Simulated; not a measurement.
# Simulated STM of Ru(0001)-c(4x2)-C, fcc site, part 2 of 2

Wanted: filled- and empty-state images of Ru(0001)-c(4x2)-C, fcc site.

Plane-wave DFT, PBE, built-in PAW (the session's first sound run).

So far, work function, upper face (eV): step 2 (relaxation) 5.43; step 3 (images and spectra) 5.43.

**5. A changed input: hamiltonian.xc = "pbesol"**

This step: plane-wave DFT, PBE, built-in PAW; Tersoff-Hamann images, but for the change named below.

Another changed input: it repeats the earlier run that gave the images with hamiltonian.xc from pbe to pbesol; its output block differs too.

Input file input.yaml:

```yaml
crystal:
  lattice:
    - [5.4, 0.0, 0.0]
    - [0.0, 4.6765371804, 0.0]
    - [0.0, 0.0, 25.0570087587]
  atoms:
    - { symbol: Ru, position: [0.0, 0.33333333, 0.3392264449] }
    - { symbol: Ru, position: [0.25, 0.83333333, 0.3392264449] }
    - { symbol: Ru, position: [0.5, 0.33333333, 0.3392264449] }
    - { symbol: Ru, position: [0.75, 0.83333333, 0.3392264449] }
    - { symbol: Ru, position: [0.0, 0.0, 0.4245678366] }
    - { symbol: Ru, position: [0.25, 0.5, 0.4245678366] }
    - { symbol: Ru, position: [0.5, 0.0, 0.4245678366] }
    - { symbol: Ru, position: [0.75, 0.5, 0.4245678366] }
    - { symbol: Ru, position: [-0.000200103, 0.332584246, 0.5107631647] }
    - { symbol: Ru, position: [0.25, 0.8352860586, 0.5094570713] }
    - { symbol: Ru, position: [0.500200103, 0.332584246, 0.5107631647] }
    - { symbol: Ru, position: [0.75, 0.8310477762, 0.5084490496] }
    - { symbol: Ru, position: [-0.0102390337, -0.0072074414, 0.5973988314] }
    - { symbol: Ru, position: [0.25, 0.50340981, 0.5979530071] }
    - { symbol: Ru, position: [0.5102390337, -0.0072074414, 0.5973988314] }
    - { symbol: Ru, position: [0.75, 0.5082791685, 0.5927393694] }
    - { symbol: C, position: [0.25, 0.1593668819, 0.6400700693] }
kpoints:
  mp_grid: { grid: [12, 14, 1] }
hamiltonian:
  xc: pbesol
scf:
  occupations: { method: fermi_dirac, width: 0.05 }
  convergence: { dr2_threshold: 1.0e-09 }
  n_extra_bands: 33
efield:
  axis: 3
  dipole_correction: true
  ramp_position: 0.97
  ramp_width: 0.06
output:
  band_densities: [{ e_range: [-0.7, 0] }, { e_range: [0, 0.7] }]
  write_potential: true
  write_density: true
  volumetric_format: npy
```

The run is started by

```sh
> dft run input.yaml --threads 4 --pin off --max-ram 6144MiB --backend cpu --events-out ev --progress --plain --runs-dir out
```

The job ended after 5 min (4 threads of Intel Xeon Platinum 8259CL at 2.50GHz (Skylake/Cascade Lake), shared host; peak memory 4.7 GiB).

Numbers from this step:

```yaml
energy_at_zero_smearing: -93300.1109 eV
work_function_upper_face: 5.542 eV
work_function_lower_face: 5.190 eV
dipole_along_the_normal: -0.04909 e·Å
decay_constant_at_minus_0p7_v: 1.373 Å⁻¹
decay_constant_at_plus_0p7_v: 1.281 Å⁻¹
step_between_the_vacuum_levels: 0.3518 eV
```

Tip height over the top atom over a1 and a2. Constant current at the density 1.902e-05 e/Å^3, sample bias -0.7 V.

Values in Å, 12 rows by 16 columns, each cell a mean:
```
3.03 3.02 3.01 3.01 3.01 3.01 3.02 3.02 3.03 3.04 3.04 3.04 3.04 3.04 3.04 3.04
3.00 2.99 2.97 2.95 2.95 2.96 2.97 2.99 3.01 3.02 3.03 3.04 3.04 3.04 3.03 3.02
2.98 2.96 2.94 2.92 2.91 2.92 2.94 2.96 2.98 3.00 3.01 3.02 3.03 3.02 3.01 3.00
2.95 2.94 2.93 2.92 2.91 2.92 2.93 2.94 2.96 2.97 2.98 2.99 3.00 2.99 2.98 2.97
2.94 2.94 2.94 2.94 2.94 2.94 2.94 2.94 2.94 2.95 2.96 2.96 2.97 2.96 2.95 2.95
2.93 2.94 2.96 2.97 2.98 2.97 2.96 2.94 2.93 2.93 2.93 2.93 2.94 2.93 2.93 2.93
2.94 2.97 3.00 3.02 3.03 3.02 3.00 2.96 2.93 2.91 2.91 2.91 2.91 2.91 2.91 2.92
2.96 3.00 3.04 3.07 3.08 3.06 3.03 2.99 2.95 2.92 2.91 2.91 2.91 2.91 2.91 2.93
2.99 3.04 3.07 3.10 3.11 3.10 3.07 3.03 2.98 2.95 2.94 2.93 2.93 2.93 2.94 2.96
3.03 3.07 3.10 3.12 3.13 3.12 3.09 3.06 3.02 3.00 2.98 2.97 2.97 2.97 2.98 3.00
3.05 3.07 3.09 3.11 3.12 3.11 3.09 3.07 3.04 3.02 3.01 3.01 3.01 3.01 3.01 3.03
3.05 3.06 3.07 3.08 3.08 3.07 3.07 3.05 3.04 3.04 3.03 3.03 3.03 3.03 3.03 3.04
```
Columns: a1 from 0 to 0.95; rows upwards: a2 from 0 to 0.938.

Tip height over the top atom over a1 and a2. Constant current at the density 2.198e-05 e/Å^3, sample bias +0.7 V.

Ten even steps from '_' (2.83 Å) to '@' (3.25 Å):
```
==++****######****++====--::::::::::--==
--====++++++++++====------::::::::::----
----------------------::::::::::::::::::
::::::::::::::::::::::::::::::::::::::::
........::::::............::::::::::....
......::::::::::............::::::......
....::::------::::......................
..::----======----::....................
..::--==++++++==--::....____......____..
::--++****##****++--::..______________..
--==**##%%%%%%##**==--..______________..
==++##%%@@@@@@%%##++==::..__________..::
++**##@@@@@@@@@@##**++--::..______..::--
++**%%@@@@@@@@@@%%**++==::....__....::==
++**%%%%@@@@@@%%%%**++==--::......::--==
++**##%%%%%%%%%%##**++==--::::..::::--==
```
Columns: a1 from 0 to 0.95; rows upwards: a2 from 0 to 0.938.

```tsv
quantity	this run	earlier run	difference
work function, upper face (eV)	5.542	5.428	0.11
work function, lower face (eV)	5.190	5.055	0.13
dipole along the normal (e·Å)	-0.04909	-0.05214	0.0030
decay constant at -0.7 V (Å⁻¹)	1.373	1.357	0.015
corrugation at -0.7 V, setpoint from 3 Å (Å)	0.2272	0.2257	0.0015
decay constant at +0.7 V (Å⁻¹)	1.281	1.264	0.016
corrugation at +0.7 V, setpoint from 3 Å (Å)	0.4270	0.4290	-0.0020
```

What moves beyond 0.01 in its unit (for the dipole 0.5 % and 5e-5 e·Å, for corrugations under 0.1 Å a tenth of their size): work function, lower face (+0.135 eV), dipole along the normal (+0.00304 e·Å), work function, upper face (+0.113 eV), decay constant at +0.7 V (+0.0164 Å⁻¹) and decay constant at -0.7 V (+0.0153 Å⁻¹).

**6. Results**

| Item | Value |
| --- | --- |
| work function | 5.43 eV |
| filled states, sample bias -0.2 V, setpoint the mean density at 3 Å | corrugation 0.32 Å, highest over C |
| filled states, sample bias -0.2 V, setpoint the mean density at 4.5 Å | corrugation 0.14 Å, highest over C |
| filled states, sample bias -0.7 V, setpoint the mean density at 3 Å | corrugation 0.23 Å, highest over C |
| filled states, sample bias -0.7 V, setpoint the mean density at 4.5 Å | corrugation 0.12 Å, highest 1.4 Å off the nearest upper atom (Ru) |
| filled states, sample bias -1.5 V, setpoint the mean density at 3 Å | corrugation 0.31 Å, highest over C |
| filled states, sample bias -1.5 V, setpoint the mean density at 4.5 Å | corrugation 0.13 Å, highest over C |
| empty states, sample bias +0.2 V, setpoint the mean density at 3 Å | corrugation 0.36 Å, highest over C |
| empty states, sample bias +0.2 V, setpoint the mean density at 4.5 Å | corrugation 0.18 Å, highest over C |
| empty states, sample bias +0.7 V, setpoint the mean density at 3 Å | corrugation 0.43 Å, highest over C |
| empty states, sample bias +0.7 V, setpoint the mean density at 4.5 Å | corrugation 0.23 Å, highest over C |
| empty states, sample bias +1.5 V, setpoint the mean density at 3 Å | corrugation 0.57 Å, highest over C |
| empty states, sample bias +1.5 V, setpoint the mean density at 4.5 Å | corrugation 0.35 Å, highest over C |

**Reading.** The bright spots lie over C or, by bias and height, over a site between the upper atoms in the filled states and over C in the empty states, with corrugations from 0.12 to 0.57 Å. Between 3 and 5 Å the density falls as exp(−2κz) with κ from 1.23 to 1.37 Å⁻¹, so the current drops by a factor of 12 to 16 per ångström. The Tersoff-Hamann model takes an s-wave tip and leaves out forces between tip and sample. The in-plane cell was held at the value typed in, not relaxed. Spin-orbit coupling is left out, which matters for the bands of elements this heavy.

[Logs are printed without paths, hosts, clocks, repeated set-up lines and the standing remarks that a program may print on its own settings, such as how far it seeks lower states.]

[Hosts, paths, dates, database ids (printed as entryN), source tags and the programs' standing remarks are cut or masked in the printed files.]
